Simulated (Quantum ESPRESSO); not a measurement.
# Si (4H polytype, cell built by hand): band edges, effective masses and transport, part 4 of 7

Aim: where do the bands of Si (4H polytype, cell built by hand) have their extrema, how heavy are electrons and holes, and what Seebeck coefficient follows?

Quantum ESPRESSO 7.5; DFT PBEsol, scalar-relativistic, plane waves, GBRV ultrasoft pseudopotentials.

So far, gap on the ground-state mesh (eV): step 2 (a first look on a coarse mesh) 0.426; step 3 (relaxing the structure) 0.450. The relaxed cell has a = 3.832, c = 12.587 Å (conventional setting).

This is not the structure that Si takes at ambient pressure and room temperature (diamond type); it is a model or a phase of other conditions.

## Step 5: Band mesh and path

A mesh of 18×18×4 points at fixed density shows where the extrema lie and feeds the interpolation.

File nscf.in:

```
 &control
  verbosity = 'high'
    calculation='nscf',
    prefix='x',
    outdir='./tmp',
    pseudo_dir='./pseudo',
 /
 &system
  nbnd = 30
    ibrav=0,
    nat=8,
    ntyp=1,
    ecutwfc=40.0,
    ecutrho=240.0,
    occupations='fixed',
 /
 &electrons
  diago_full_acc = .true.
  diago_thr_init = 1.0d-9
    conv_thr=1.0d-12,
    mixing_beta=0.7,
    electron_maxstep=100,
 /
ATOMIC_SPECIES
 Si     28.0850  Si.upf
CELL_PARAMETERS angstrom
     3.831985191    0.000000000    0.000000000
    -1.915992595    3.318596522    0.000000000
     0.000000000    0.000000000   12.587338741
ATOMIC_POSITIONS crystal
 Si     0.666666667   0.333333333   0.655915678
 Si     0.000000000   0.000000000   0.906746421
 Si     0.333333333   0.666666667   0.155915678
 Si     0.000000000   0.000000000   0.406746421
 Si     0.666666667   0.333333333   0.844084322
 Si     0.000000000   0.000000000   0.093253579
 Si     0.333333333   0.666666667   0.344084322
 Si     0.000000000   0.000000000   0.593253579
K_POINTS automatic
 18 18 4 0 0 0
```

Launch:

```
$ OMP_NUM_THREADS=1 mpirun -n 4 pw.x -nk 4 -in nscf.in > nscf.out
```

The program printed:

```text
[banner, memory and clock lines left out]
Program PWSCF v.7.5

     Atomic positions and unit cell read from directory:
     ./tmp/x.save/

     Message from routine setup:
     using ibrav=0 with symmetry is DISCOURAGED, use correct ibrav instead

     G-vector sticks info

     bravais-lattice index     =            0
     lattice parameter (alat)  =       7.2414  a.u.
     unit-cell volume          =    1080.2115 (a.u.)^3
     number of atoms/cell      =            8
     number of atomic types    =            1
     number of electrons       =        32.00
     number of Kohn-Sham states=           30
     kinetic-energy cutoff     =      40.0000  Ry
     charge density cutoff     =     240.0000  Ry
     Exchange-correlation= SLA  PW   PSX  PSC
                           (   1   4  10   8   0   0   0)

     celldm(1)=   7.241403  celldm(2)=   0.000000  celldm(3)=   0.000000
     celldm(4)=   0.000000  celldm(5)=   0.000000  celldm(6)=   0.000000

     crystal axes: (cart. coord. in units of alat)
               a(1) = (   1.000000   0.000000   0.000000 )
               a(2) = (  -0.500000   0.866025   0.000000 )
               a(3) = (   0.000000   0.000000   3.284809 )

     reciprocal axes: (cart. coord. in units 2 pi/alat)
               b(1) = (  1.000000  0.577350 -0.000000 )
               b(2) = (  0.000000  1.154701  0.000000 )
               b(3) = (  0.000000 -0.000000  0.304432 )

     PseudoPot. # 1 for Si read from file:
     ./pseudo/Si.upf
     Pseudo is Ultrasoft + core correction, Zval =  4.0
     Using radial grid of  899 points,  6 beta functions with:
                l(1) =   0
                l(2) =   0
                l(3) =   1
                l(4) =   1
                l(5) =   2
                l(6) =   2
     Q(r) pseudized with  8 coefficients,  rinner =    0.900   0.900   0.900
                                                       0.900   0.900

     atomic species   valence    mass     pseudopotential
     Si                4.00    28.08500     Si( 1.00)

     24 Sym. Ops., with inversion, found (12 have fractional translation)

   Cartesian axes

     site n.     atom                  positions (alat units)
         1        Si     tau(   1) = (   0.5000000   0.2886751   2.1545576  )
         2        Si     tau(   2) = (   0.0000000   0.0000000   2.9784886  )
         3        Si     tau(   3) = (  -0.0000000   0.5773503   0.5121532  )
         4        Si     tau(   4) = (   0.0000000   0.0000000   1.3360842  )
         5        Si     tau(   5) = (   0.5000000   0.2886751   2.7726556  )
         6        Si     tau(   6) = (   0.0000000   0.0000000   0.3063202  )
         7        Si     tau(   7) = (  -0.0000000   0.5773503   1.1302512  )
         8        Si     tau(   8) = (   0.0000000   0.0000000   1.9487246  )

   Crystallographic axes

     site n.     atom                  positions (cryst. coord.)
         1        Si     tau(   1) = (  0.6666667  0.3333333  0.6559157  )
         2        Si     tau(   2) = (  0.0000000  0.0000000  0.9067464  )
         3        Si     tau(   3) = (  0.3333333  0.6666667  0.1559157  )
         4        Si     tau(   4) = (  0.0000000  0.0000000  0.4067464  )
         5        Si     tau(   5) = (  0.6666667  0.3333333  0.8440843  )
         6        Si     tau(   6) = (  0.0000000  0.0000000  0.0932536  )
         7        Si     tau(   7) = (  0.3333333  0.6666667  0.3440843  )
         8        Si     tau(   8) = (  0.0000000  0.0000000  0.5932536  )

     number of k points=   111
                       cart. coord. in units 2pi/alat
        k(    1) = (   0.0000000   0.0000000   0.0000000), wk =   0.0015432
        k(    2) = (   0.0000000   0.0000000   0.0761079), wk =   0.0030864
        k(    3) = (   0.0000000   0.0000000  -0.1522159), wk =   0.0015432
        k(    4) = (   0.0000000   0.0641500   0.0000000), wk =   0.0092593
        k(    5) = (   0.0000000   0.0641500   0.0761079), wk =   0.0185185
        k(    6) = (   0.0000000   0.0641500  -0.1522159), wk =   0.0092593
        [...]

                       cryst. coord.
        k(    1) = (   0.0000000   0.0000000   0.0000000), wk =   0.0015432
        k(    2) = (   0.0000000   0.0000000   0.2500000), wk =   0.0030864
        k(    3) = (   0.0000000   0.0000000  -0.5000000), wk =   0.0015432
        k(    4) = (   0.0000000   0.0555556   0.0000000), wk =   0.0092593
        k(    5) = (   0.0000000   0.0555556   0.2500000), wk =   0.0185185
        k(    6) = (   0.0000000   0.0555556  -0.5000000), wk =   0.0092593
        [...]

     Dense  grid:    67839 G-vectors     FFT dimensions: (  36,  36, 120)

     Smooth grid:    36905 G-vectors     FFT dimensions: (  30,  30,  96)

     Dynamical RAM for                 wfc:       2.11 MB

     Dynamical RAM for     wfc (w. buffer):       2.11 MB

     Dynamical RAM for           str. fact:       1.04 MB

     Dynamical RAM for           local pot:       0.00 MB

     Dynamical RAM for          nlocal pot:      10.14 MB

     Dynamical RAM for                qrad:       1.24 MB

     Dynamical RAM for          rho,v,vnew:       6.66 MB

     Dynamical RAM for           G-vectors:       4.16 MB

     Dynamical RAM for          h,s,v(r/c):       0.16 MB

     Dynamical RAM for          <psi|beta>:       0.07 MB

     Dynamical RAM for                 psi:       4.23 MB

     Dynamical RAM for                hpsi:       4.23 MB

     Dynamical RAM for                spsi:       4.23 MB

     Dynamical RAM for      wfcinit/wfcrot:       4.25 MB

     Dynamical RAM for           addusdens:      50.98 MB

     The potential is recalculated from file :
     ./tmp/x.save/charge-density

     Starting wfcs are   32 randomized atomic wfcs

     Band Structure Calculation
     Davidson diagonalization with overlap

     Computing kpt #:     1  of    28 on this pool

     Computing kpt #:     2  of    28 on this pool

     Computing kpt #:     3  of    28 on this pool

     Computing kpt #:     4  of    28 on this pool

     Computing kpt #:     5  of    28 on this pool

     Computing kpt #:     6  of    28 on this pool

     Computing kpt #:     7  of    28 on this pool

     Computing kpt #:     8  of    28 on this pool

     Computing kpt #:     9  of    28 on this pool

     Computing kpt #:    10  of    28 on this pool

     Computing kpt #:    11  of    28 on this pool

     Computing kpt #:    12  of    28 on this pool

     Computing kpt #:    13  of    28 on this pool

     Computing kpt #:    14  of    28 on this pool

     Computing kpt #:    15  of    28 on this pool

     Computing kpt #:    16  of    28 on this pool

[...]
Computing kpt #:    21  of    28 on this pool

     Computing kpt #:    22  of    28 on this pool

     Computing kpt #:    23  of    28 on this pool

     Computing kpt #:    24  of    28 on this pool

     Computing kpt #:    25  of    28 on this pool

     Computing kpt #:    26  of    28 on this pool

     Computing kpt #:    27  of    28 on this pool

     Computing kpt #:    28  of    28 on this pool

     ethr =  1.00E-09,  avg # of iterations = 41.9

     End of band structure calculation

          k = 0.0000 0.0000 0.0000 (  4673 PWs)   bands (ev):

    -5.8479  -5.0557  -5.0418  -3.5162  -0.8696   2.1560   2.1858   4.9030
     4.9030   5.3576   5.3576   5.5026   5.5026   6.1060   6.2680   6.2680
     7.4836   7.9527   8.3438   8.5257   8.5257   8.7246   9.0997   9.0997
     9.6318   9.8506   9.8506   9.9672   9.9672  12.7541

          k = 0.0000 0.0000 0.0761 (  4644 PWs)   bands (ev):

    -5.7967  -5.3926  -4.6258  -3.7186  -0.5708   1.0976   3.3226   4.9373
     4.9373   5.1994   5.1994   5.5695   5.6987   5.6987   6.1783   6.1783
     7.5225   7.8189   8.5165   8.6256   8.6256   8.8853   9.0375   9.0375
     9.8331   9.8331   9.9057   9.9249   9.9249  11.9571

          k = 0.0000 0.0000-0.1522 (  4632 PWs)   bands (ev):

    -5.6439  -5.6439  -4.1550  -4.1550   0.1530   0.1530   4.4976   4.4976
     5.0385   5.0385   5.0385   5.0385   5.9600   5.9600   5.9600   5.9600
     7.6402   7.6402   8.7809   8.7809   8.8484   8.8484   8.8484   8.8484
     9.8514   9.8514   9.8514   9.8514  10.8238  10.8238

          k = 0.0000 0.0642 0.0000 (  4639 PWs)   bands (ev):

    -5.8117  -5.0198  -5.0061  -3.4797  -0.8494   2.1608   2.1908   4.5513
     4.8121   5.0513   5.2001   5.2975   5.4171   5.9720   6.0491   6.2163
     7.7705   8.1754   8.5779   8.5894   8.6185   8.7640   9.0768   9.2569
     9.6447   9.8930   9.9587  10.0270  10.1896  12.1618

     [... levels at further points cut ...]
          k = 0.3333 0.5774-0.1522 (  4614 PWs)   bands (ev):

    -2.5755  -2.5755  -2.5219  -2.5219  -0.6901  -0.6901  -0.6290  -0.6290
     1.5626   1.5626   2.1438   2.1438   3.5239   3.5239   3.8692   3.8692
     7.4333   7.4333   9.3487   9.3487  10.7044  10.7044  10.8776  10.8776
    12.1984  12.1984  12.2139  12.2139  12.3236  12.3236

     highest occupied, lowest unoccupied level (ev):     6.2680    6.7176

     XML data file, pseudopotentials, collected wavefunctions
```

The job ended after 70 s (4 MPI ranks of Arm Neoverse V1, shared host; peak memory 0.1 GiB; 4.7 min of CPU time).

Numbers from this step:

```yaml
gap_on_the_band_mesh: 0.4496 eV
```

(Part 4 of 7 ends here.)

[Launcher and loader lines and one remark on files are left out of these logs.]

[Logs are printed without paths, hosts, clocks, repeated set-up lines and the standing remarks that a program may print on its own settings, such as how far it seeks lower states.]

[Hosts, paths, dates, database ids (printed as entryN), source tags and the programs' standing remarks are cut or masked in the printed files.]
